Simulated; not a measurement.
Records of electronic-structure calculations.

## Core levels around PbV (split vacancy) in C (Fd-3m)

The cell holds 63 atoms: 62 C and 1 Pb. Its edges and angles: a = 7.120 Å, b = 7.120 Å, c = 7.120 Å, α = 90.0°, β = 90.0°, γ = 90.0°. It derives from C (space group Fd-3m). Nearest the centre at fractional (0.438, 0.438, 0.562): Pb63 at 0.01 Å, C37 at 2.12 Å, C59 at 2.12 Å, C22 at 2.12 Å, C41 at 2.12 Å, C12 at 2.13 Å, C26 at 2.13 Å, C43 at 2.69 Å.

| Item | Value |
| --- | --- |
| method | plane-wave PAW DFT, r2SCAN; core-level binding energies by total-energy differences with a full core hole, atom by atom |
| program | unnamed code |
| settings | cutoff 500 eV, 1×1×1 k-mesh, smearing width 0.01 eV, host energy dense -251.556 eV/atom, host miss at planned k 0.0976385 eV/atom, planned k 1x1x1 Gamma-centred, labelled C_a: 0, Pb_b: 62, C_c: 36, C_d: 42, C_e: 49, C_f: 53, PAW set soft 2, cell from the host's, relaxed in a run of its own |
| cost | 1 run, 2.8 min in all on 4 threads of Arm Neoverse V1, shared host (the runs of this entry) |
| notes | In doubt: the core-hole state may not be the lowest, which bears on core levels. The run is spin-polarised, with a total moment of 2.00 μB a cell (absolute 2.44). One k-point samples the zone, so gaps and level spacings can miss the band edges. The program’s warnings: locked moment state unchecked and stability check not made. What this leaves open: sampling at the zone centre alone can move energies of charged and open-shell states by tenths of an eV or more in cells of this size; the images are only 7.1 Å apart; r2SCAN makes the gap too small and tends to spread out bound carriers; spin–orbit coupling, which can matter with heavy atoms, is left out. |
| shift of C 1s on C37, 2.1 Å from the centre | -1.78 eV |
| shift of C 1s on C43, 2.7 Å from the centre | -0.07 eV |
| shift of C 1s on C54, 3.6 Å from the centre | -0.01 eV |
| shift of C 1s on C50, 3.2 Å from the centre | +0.01 eV |

The largest shift is -1.78 eV, on C37: a lower binding energy, as for an atom that has gained charge or whose hole is screened by the defect's electrons. Total-energy differences hold the final-state screening. The far atom is only some ångströms off, so it stands for the bulk roughly; holes see their images.

[Hosts, paths, dates, database ids (printed as entryN), source tags and the programs' standing remarks are cut or masked in the printed files.]
